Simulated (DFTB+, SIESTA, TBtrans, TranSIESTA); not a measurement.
# Green-function transport: Li chain with one bond drawn out by 0.8 Å, part 2 of 3

A study of how the conductance of Li chain with one bond drawn out by 0.8 Å changes with the level of theory. The current runs along the third cell vector; the first and last atoms are layers of the leads.

SIESTA 5.4.2, TranSIESTA 5.4.2, TBtrans 5.4.2, DFTB+ 25.1 and DFTB+ 25.1, with a numpy script; PBE, numerical atomic orbitals (DZP), PseudoDojo norm-conserving files converted to PSML; other levels are named step by step (the session's first sound run).

So far. Step 2 (Bulk run of the lead): SIESTA lists orbital radii in bohr. The longest on the lead's atoms, 8.99 bohr, is 4.76 Å, so two such orbitals overlap up to 9.51 Å; the nearest atoms of layers two apart are 11.80 Å apart. The projectors of the pseudopotentials let the Hamiltonian reach a little farther than the overlap. Step 3 (Self-consistent junction, 0 V, case PBE, DZP): The open region is not held to a fixed charge; it ends 0.0071 electron over neutrality, which is small.

### Step 4. T(E) at 0 V, case PBE, DZP

This step: PBE, numerical atomic orbitals (DZP), PseudoDojo norm-conserving files converted to PSML; open system by non-equilibrium Green functions (TBtrans 5.4.2).

T(E) comes from the Green function of the saved Hamiltonian with both leads attached, energy by energy.

File TBT.fdf:

```
TS.Voltage 0 eV
%block TBT.k
  1 0 0 0.0
  0 1 0 0.0
  0 0 1 0.0
%endblock TBT.k
%block TBT.Contour.line
  from -2.0125 eV to 2.0125 eV
  delta 0.025 eV
  method mid-rule
%endblock TBT.Contour.line
TBT.T.Bulk true
TBT.DOS.Gf true
TBT.T.Eig 3
TBT.Elecs.Eta 0.0001 eV
TBT.DOS.A true
TBT.Current.Orb true
%include DEV.fdf
```

On the command line:

```sh
OMP_NUM_THREADS=1 tbtrans TBT.fdf > dzp.tbt0.out
```

The log of the run:

```text
[set-up: chosen lines alone; mixer, timer, moment and ruler lines and repeats of a warning are left out throughout]
                           *  WELCOME TO TBtrans  *
reinit: Reading from file TBT.fdf
reinit: System Label: DEV
tbt: Number of transport k-points = 1
tbt: Electronic temperature (reference)             =  300.0000 K
tbt: No applied bias
tbt:           >> Electrodes <<
tbt: >> Left
tbt:   Chemical shift                               =    0.000000 eV
tbt:   Electronic temperature                       =  300.000000 K
tbt:   Electrode self-energy imaginary Eta          =  0.1000E-03 eV
tbt: >> Right
tbt:   Chemical shift                               =    0.000000 eV
tbt:   Electronic temperature                       =  300.000000 K
tbt:   Electrode self-energy imaginary Eta          =  0.1000E-03 eV
ts:              >> TBtrans contour <<
 Left principal cell is perfect!
 Right principal cell is perfect!
Region (4): [A]-device
  [ 4 -- 7 ]
  [ 1 -- 3 ]
  [ 4 -- 5 ]
  [ 8 -- 10 ]
  [ 6 -- 7 ]
Region (3): [TRI] device region
tbt: [memory] sum of electrode and sparse: 142.812 kB
tbt: Estimated file size of DEV.TBT.nc: 671.012 kB
[...]
Currents (ensure entire Fermi function window):
Left -> Right, V [V] / I [A]:  0.00000     V /  0.00000     A
Left -> Right, V [V] / P [W]:  0.00000     V /  0.00000     W
```

Wall time 0.86 s (1 MPI rank of Intel Xeon 6975P-C (Granite Rapids), shared host); peak memory 0.19 GiB.

Numbers from this step:

| Quantity | Value |
| --- | --- |
| transmission at the Fermi level | 0.9104 |
| open channels of the lead | 0.9995 |
| conductance | 0.9101 G₀ |
| thermopower | -1.083 μV/K |

One spin; set to 0 where a lead has no channel. Table of transmission by energy, zero at the Fermi level:

| energy (eV) | transmission |
| --- | --- |
| -2.000 | 0 |
| -1.900 | 0 |
| -1.800 | 0 |
| -1.700 | 0 |
| -1.600 | 0 |
| -1.500 | 0 |
| -1.400 | 0 |
| -1.300 | 0 |
| -1.200 | 0 |
| -1.100 | 0 |
| -1.000 | 0 |
| -0.900 | 0 |
| -0.800 | 0 |
| -0.700 | 0.394 |
| -0.600 | 0.631 |
| -0.500 | 0.735 |
| -0.400 | 0.801 |
| -0.300 | 0.845 |
| -0.200 | 0.875 |
| -0.100 | 0.895 |
| 0.000 | 0.910 |
| 0.100 | 0.922 |
| 0.200 | 0.933 |
| 0.300 | 0.943 |
| 0.400 | 0.953 |
| 0.500 | 0.964 |
| 0.600 | 0.975 |
| 0.700 | 0.986 |
| 0.800 | 0.995 |
| 0.900 | 1.000 |
| 0.925 | 1.000 |
| 1.000 | 0.998 |
| 1.100 | 0.984 |
| 1.200 | 0.949 |
| 1.300 | 0.876 |
| 1.400 | 0.724 |
| 1.500 | 0.667 |
| 1.600 | 1.38 |
| 1.700 | 1.54 |
| 1.800 | 1.60 |
| 1.900 | 1.63 |
| 2.000 | 1.64 |

Mulliken DOS an atom, one spin over height of the atomic layer and energy from the Fermi level.

log10 of the mean of each cell in states/eV; the least values stand at a floor. Values, 12 rows by 4 columns:
```
 0.0  0.0  0.0  0.0
 0.1  0.1  0.1  0.1
-0.6 -0.4 -0.4 -0.6
-0.7 -0.5 -0.5 -0.7
-0.7 -0.5 -0.5 -0.7
-0.6 -0.4 -0.4 -0.6
-0.5 -0.3 -0.3 -0.5
-0.2 -0.1 -0.1 -0.2
-0.7 -0.7 -0.7 -0.7
-4.9 -5.2 -5.2 -4.9
-5.0 -5.6 -5.6 -5.0
-5.0 -5.6 -5.6 -5.0
```
Columns: height of the atomic layer (Å) from 10.3 to 20.0 (not evenly spaced); rows upwards: energy from the Fermi level (eV) from -2 to 2.

One spin. The open channels of the lead by energy, zero at the Fermi level:

| energy (eV) | open channels of the lead |
| --- | --- |
| -0.800 | 9.5e-8 |
| -0.600 | 0.999 |
| -0.400 | 0.999 |
| -0.200 | 0.999 |
| 0.000 | 0.999 |
| 0.200 | 1.000 |
| 0.400 | 1.000 |
| 0.600 | 1.000 |
| 0.800 | 1.000 |
| 1.000 | 1.000 |
| 1.200 | 1.000 |
| 1.400 | 0.999 |
| 1.600 | 2.00 |
| 1.800 | 2.00 |
| 2.000 | 2.00 |

One spin; device region. The density of states, device by energy, zero at the Fermi level; read off at these points:

energy (eV), density of states, device (states/eV) and a bar:
```
    -0.80       0.00 
    -0.70       4.69 ################
    -0.60       3.45 ###########
    -0.50       2.59 #########
    -0.40       2.08 #######
    -0.30       1.76 ######
    -0.20       1.55 #####
    -0.10       1.40 #####
     0.00       1.29 ####
     0.10       1.21 ####
     0.20       1.14 ####
     0.30       1.09 ####
     0.40       1.06 ####
     0.50       1.03 ###
     0.60       1.02 ###
     0.70       1.02 ###
     0.80       1.04 ###
     0.90       1.08 ####
     1.00       1.13 ####
     1.10       1.21 ####
     1.20       1.31 ####
     1.30       1.42 #####
     1.40       1.53 #####
     1.50       7.64 #########################
     1.52       9.02 ##############################
     1.60       6.76 #######################
     1.70       5.24 #################
     1.80       4.28 ##############
     1.90       3.60 ############
     2.00       3.09 ##########
```

The eigenchannel transmission by energy, zero at the Fermi level:

| energy (eV) | channel 1 | channel 2 | channel 3 |
| --- | --- | --- | --- |
| -0.800 | 3.9e-9 | 0 | 0 |
| -0.600 | 0.631 | 3.6e-14 | 0 |
| -0.400 | 0.801 | 0 | 0 |
| -0.200 | 0.875 | 0 | 0 |
| 0.000 | 0.910 | 0 | 0 |
| 0.200 | 0.933 | 0 | 0 |
| 0.400 | 0.953 | 0 | 0 |
| 0.600 | 0.975 | 0 | 0 |
| 0.800 | 0.995 | 1.5e-14 | 1.5e-14 |
| 1.000 | 0.998 | 2.0e-13 | 2.0e-13 |
| 1.200 | 0.949 | 5.6e-12 | 5.6e-12 |
| 1.400 | 0.724 | 1.3e-9 | 1.3e-9 |
| 1.600 | 0.689 | 0.689 | 3.8e-8 |
| 1.800 | 0.798 | 0.798 | 8.8e-10 |
| 2.000 | 0.820 | 0.820 | 1.9e-10 |

The conductance is 0.910 G0. At the Fermi level one eigenchannel carries it, with T = 0.91. By hand: With G0 = 2e²/h = 77.48 µS, G = 0.910 × 77.48 µS = 70.5 µS, a resistance of 14.2 kΩ. Mott's formula S = −(π²k²T/3e) d ln T/dE has the factor 7.33 µV/K × eV at 300 K; T(−0.05 eV) = 0.9034 and T(+0.05 eV) = 0.9166 give a slope of 0.145 per eV and S ≈ -1.06 µV/K, against -1.08 from the full integral. The shot noise follows from the channels: F = ΣT(1 − T)/ΣT = 0.0816 / 0.910 = 0.090.

### Step 5. The junction at zero bias, case basis SZP

This step: PBE, numerical atomic orbitals (SZP), PseudoDojo norm-conserving files converted to PSML; open system by non-equilibrium Green functions (TranSIESTA 5.4.2).

Changed here: basis SZP. A smaller basis is cheaper as a rule and a larger one more complete; the conductance shows what that is worth. The electrode was run again at this level first.

File DEV.fdf:

```
SystemLabel DEV
NumberOfAtoms 10
NumberOfSpecies 1
%block ChemicalSpeciesLabel
  1 3 Li
%endblock ChemicalSpeciesLabel
LatticeConstant 1.0 Ang
%block LatticeVectors
  9.000000 0.000000 0.000000
  0.000000 9.000000 0.000000
  0.000000 0.000000 30.300000
%endblock LatticeVectors
AtomicCoordinatesFormat Ang
%block AtomicCoordinatesAndAtomicSpecies
  4.500000 4.500000 1.475000 1
  4.500000 4.500000 4.425000 1
  4.500000 4.500000 7.375000 1
  4.500000 4.500000 10.325000 1
  4.500000 4.500000 13.275000 1
  4.500000 4.500000 17.025000 1
  4.500000 4.500000 19.975000 1
  4.500000 4.500000 22.925000 1
  4.500000 4.500000 25.875000 1
  4.500000 4.500000 28.825000 1
%endblock AtomicCoordinatesAndAtomicSpecies
XC.Functional GGA
XC.Authors PBE
PAO.BasisSize SZP
PAO.EnergyShift 0.01 Ry
PAO.SplitNorm 0.15
Mesh.Cutoff 300 Ry
ElectronicTemperature 300 K
Spin non-polarized
MaxSCFIterations 200
SCF.MustConverge true
SCF.DM.Tolerance 0.002
SCF.H.Tolerance 0.03 eV
TS.SCF.DM.Tolerance 0.0001
TS.SCF.H.Tolerance 2.205e-04 Ry
SCF.Mixer.Method Pulay
SCF.Mixer.Weight 0.1
SCF.Mixer.History 10
WriteMullikenPop 1
PAO.Polarization.NonPerturbative true
%block kgrid.MonkhorstPack
  1 0 0 0.0
  0 1 0 0.0
  0 0 5 0.0
%endblock kgrid.MonkhorstPack
%block TS.Elecs
  Left
  Right
%endblock TS.Elecs
%block TS.Elec.Left
  HS ELEC.TSHS
  chemical-potential Left
  semi-inf-direction -A3
  electrode-position 1
  bulk true
  Eta 0.0001 eV
  Out-of-core true
  tbt.Out-of-core false
%endblock TS.Elec.Left
%block TS.Elec.Right
  HS ELEC.TSHS
  chemical-potential Right
  semi-inf-direction +A3
  electrode-position end -1
  bulk true
  Eta 0.0001 eV
  Out-of-core true
  tbt.Out-of-core false
%endblock TS.Elec.Right
%block TS.ChemPots
  Left
  Right
%endblock TS.ChemPots
%block TS.ChemPot.Left
  mu V/2
  contour.eq
    begin
      C-Left
      T-Left
    end
%endblock TS.ChemPot.Left
%block TS.Contour.C-Left
  part circle
  from -70.0 eV + V/2 to -10 kT + V/2
  points 40
  method g-legendre
%endblock TS.Contour.C-Left
%block TS.Contour.T-Left
  part tail
  from prev to inf
  points 10
  method g-fermi
%endblock TS.Contour.T-Left
%block TS.ChemPot.Right
  mu -V/2
  contour.eq
    begin
      C-Right
      T-Right
    end
%endblock TS.ChemPot.Right
%block TS.Contour.C-Right
  part circle
  from -70.0 eV - V/2 to -10 kT - V/2
  points 40
  method g-legendre
%endblock TS.Contour.C-Right
%block TS.Contour.T-Right
  part tail
  from prev to inf
  points 10
  method g-fermi
%endblock TS.Contour.T-Right
TS.Elecs.Neglect.Principal true
TS.Contours.Eq.Pole 2.5 eV
%block TS.Contours.nEq
  neq
%endblock TS.Contours.nEq
%block TS.Contour.nEq.neq
  part line
  from -|V|/2 - 5 kT to |V|/2 + 5 kT
  delta 0.02 eV
  method mid-rule
%endblock TS.Contour.nEq.neq
Diag.ParallelOverK true
SaveElectrostaticPotential true
DM.UseSaveDM true
SolutionMethod transiesta
TS.Voltage 0 eV
TS.SCF.dQ.Converge false
TS.Contours.nEq.Eta 0.005 eV
```

On the command line:

```sh
OMP_NUM_THREADS=1 siesta DEV.fdf > szp.scf0.out
```

The log of the run:

```text
[...]
initatomlists: Number of atoms, orbitals, and projectors:     10    50    80
siesta: k-grid: Number of k-points = 3
ts: Voltage                                         =    0.0000 Volts
Attempting to read DM, EDM from TSDE file... Failed...
Attempting to read DM from file... Failed...
InitMesh: MESH = 96 x 96 x 320 = 2949120
[...]
iscf     Eharris(eV)        E_KS(eV)     FreeEng(eV)     dDmax    Ef(eV) dHmax(eV)
[...]
ts-scf:    5    -2031.777223    -2031.775974    -2031.775974  0.000185 -3.475250  0.001387
[...]
ts-q:    11.502     8.490     0.502     8.490     0.502  0.643E-02
ts-scf:    8    -2031.775230    -2031.775142    -2031.775142  0.000003 -3.475250  0.000187
[...]
SCF Convergence by DM+H criterion
max |DM_out - DM_in|         :     0.0000031900
max |H_out - H_in|      (eV) :     0.0001870474
     Q(TS) - Q(dev)          :     0.0064281757
SCF cycle converged after 8 iterations
Total charge                  [Q]  :     30.00643
Excess charge                [dQ]  :  6.42818E-03
siesta:         Total =   -1946.576137
siesta:         Fermi =      -3.475250
dhscf: Vacuum level (max, mean) =   -0.077905   -0.117859 eV
Job completed
```

Run time: 74 s. Hardware: 1 MPI rank; peak memory 0.55 GiB.

This step gave:

* orbitals: 50
* excess charge of the open region: 0.00643 e

The open region is not held to a fixed charge; it ends 0.0064 electron over neutrality, which is small.

### Step 6. T(E) at 0 V, case basis SZP

This step: PBE, numerical atomic orbitals (SZP), PseudoDojo norm-conserving files converted to PSML; open system by non-equilibrium Green functions (TBtrans 5.4.2).

TBT.fdf is that of step 4.

On the command line:

```sh
OMP_NUM_THREADS=1 tbtrans TBT.fdf > szp.tbt0.out
```

The log of the run:

```text
[set-up: chosen lines alone; mixer, timer, moment and ruler lines and repeats of a warning are left out throughout]
                           *  WELCOME TO TBtrans  *
reinit: Reading from file TBT.fdf
reinit: System Label: DEV
tbt: Number of transport k-points = 1
tbt: Electronic temperature (reference)             =  300.0000 K
tbt: No applied bias
tbt:           >> Electrodes <<
tbt: >> Left
tbt:   Chemical shift                               =    0.000000 eV
tbt:   Electronic temperature                       =  300.000000 K
[...]
tbt:   Electronic temperature                       =  300.000000 K
tbt:   Electrode self-energy imaginary Eta          =  0.1000E-03 eV
ts:              >> TBtrans contour <<
 Left principal cell is perfect!
 Right principal cell is perfect!
Region (4): [A]-device
  [ 4 -- 7 ]
  [ 1 -- 3 ]
  [ 4 -- 5 ]
  [ 8 -- 10 ]
  [ 6 -- 7 ]
Region (3): [TRI] device region
tbt: [memory] sum of electrode and sparse: 119.219 kB
tbt: Estimated file size of DEV.TBT.nc: 569.707 kB
[...]
Currents (ensure entire Fermi function window):
Left -> Right, V [V] / I [A]:  0.00000     V /  0.00000     A
Left -> Right, V [V] / P [W]:  0.00000     V /  0.00000     W
```

It took 0.8 s on 1 MPI rank; peak memory 0.19 GiB.

One spin; set to 0 where a lead has no channel. Table of transmission by energy, zero at the Fermi level:

| energy (eV) | transmission |
| --- | --- |
| -2.000 | 0 |
| -1.800 | 0 |
| -1.600 | 0 |
| -1.400 | 0 |
| -1.200 | 0 |
| -1.000 | 0 |
| -0.800 | 0 |
| -0.600 | 0.634 |
| -0.400 | 0.797 |
| -0.200 | 0.871 |
| 0.000 | 0.907 |
| 0.200 | 0.930 |
| 0.400 | 0.951 |
| 0.600 | 0.973 |
| 0.800 | 0.994 |
| 0.950 | 1.000 |
| 1.000 | 0.998 |
| 1.200 | 0.947 |
| 1.400 | 0.693 |
| 1.600 | 1.37 |
| 1.800 | 1.58 |
| 2.000 | 1.63 |

The conductance is 0.907 G0, within 0.5 % of that of the case PBE, DZP. At the Fermi level one eigenchannel carries it, with T = 0.91. By hand: Mott's formula S = −(π²k²T/3e) d ln T/dE has the factor 7.33 µV/K × eV at 300 K; T(−0.05 eV) = 0.8998 and T(+0.05 eV) = 0.9132 give a slope of 0.148 per eV and S ≈ -1.09 µV/K, against -1.11 from the full integral.

### Step 7. The junction as a periodic cell, case GFN1-xTB

This step: GFN1-xTB Hamiltonian of the periodic cell between leads' self-energies (DFTB+ 25.1).

Changed here: GFN1-xTB. The periodic cell gives self-consistent charges, from which the Hamiltonian is then written out; one principal layer of the lead was run in the same way.

File dftb_in.hsd:

```
Geometry = GenFormat {
  <<< "geo.gen"
}
Hamiltonian = xTB {
  Method = "GFN1-xTB"
  SccTolerance = 1e-06
  MaxSccIterations = 300
  Mixer = Broyden {
    MixingParameter = 0.1
  }
  Filling = Fermi {
    Temperature [K] = 300
  }
  KPointsAndWeights = SupercellFolding {
    1 0 0
    0 1 0
    0 0 2
    0.0 0.0 0.0
  }
}
Options {
  WriteChargesAsText = Yes
}
Analysis {
  MullikenAnalysis = Yes
  PrintForces = Yes
}
ParserOptions {
  ParserVersion = 14
}
```

File geo.gen:

```
10 S
  Li
   1 1     4.500000     4.500000     1.475000
   2 1     4.500000     4.500000     4.425000
   3 1     4.500000     4.500000     7.375000
   4 1     4.500000     4.500000    10.325000
   5 1     4.500000     4.500000    13.275000
   6 1     4.500000     4.500000    17.025000
   7 1     4.500000     4.500000    19.975000
   8 1     4.500000     4.500000    22.925000
   9 1     4.500000     4.500000    25.875000
  10 1     4.500000     4.500000    28.825000
  0.0 0.0 0.0
  9.000000 0.000000 0.000000
  0.000000 9.000000 0.000000
  0.000000 0.000000 30.300000
```

On the command line:

```sh
OMP_NUM_THREADS=1 dftb+ > dftb.out
```

The log of the run:

```text
|  DFTB+ development version (commit: a23bfb2)
[...]
WARNING!
-> Dipole printed for extended system : value printed is not well defined
[...]
Mode:                        Static calculation
Self consistent charges:     Yes
SCC-tolerance:                 0.100000E-05
Max. scc iterations:                    300
[...]
Electronic solver:           Relatively robust
Mixer:                       Broyden mixer
[...]
-> parametrization:          GFN1-xTB
-> repulsion:                Yes
-> dispersion:               Yes
-> halogen bonding:          Yes
-> electrostatics:           Yes
   -> isotropic:             Yes
   -> anisotropic:           No
   -> third-order:           Yes
[...]
Included shells:            Li:  s, p
[...]
***  Geometry step: 0
 iSCC Total electronic   Diff electronic      SCC error
    1   -0.37073611E+01    0.00000000E+00    0.49442107E+00
    2   -0.37167393E+01   -0.37073611E+01    0.36027707E+00
    3   -0.36851601E+01   -0.93781339E-02    0.40641304E+00
    4   -0.37194950E+01    0.31579156E-01    0.74251890E-01
    5   -0.37229433E+01   -0.34334872E-01    0.52012998E-01
    6   -0.37242543E+01   -0.34483407E-02    0.12396189E-01
    7   -0.37242793E+01   -0.13109470E-02    0.10624634E-01
    8   -0.37242738E+01   -0.24993197E-04    0.15636381E-02
    9   -0.37242659E+01    0.54769932E-05    0.30483298E-02
   10   -0.37242738E+01    0.79182008E-05    0.49060175E-03
   11   -0.37242730E+01   -0.79250149E-05    0.33839712E-03
   12   -0.37242731E+01    0.76320953E-06    0.34214801E-04
   13   -0.37242730E+01   -0.28465702E-07    0.29554434E-04
   14   -0.37242730E+01    0.86497267E-08    0.12367613E-05
[...]
15   -0.37242730E+01    0.60067211E-07    0.14191060E-06
Total Energy:                       -3.7254064948 H         -101.3735 eV
Extrapolated to 0K:                 -3.7258641886 H         -101.3859 eV
Total Mermin free energy:           -3.7263218823 H         -101.3984 eV
```

This step gave:

- Fermi energy: -9.854 eV

[end of part 2 of 3]

[Logs are printed without paths, hosts, clocks, repeated set-up lines and the standing remarks that a program may print on its own settings, such as how far it seeks lower states.]

[Hosts, paths, dates, database ids (printed as entryN), source tags and the programs' standing remarks are cut or masked in the printed files.]

[The hand estimate by Mott's formula is printed only where it lies within 25 % of the full integral.]
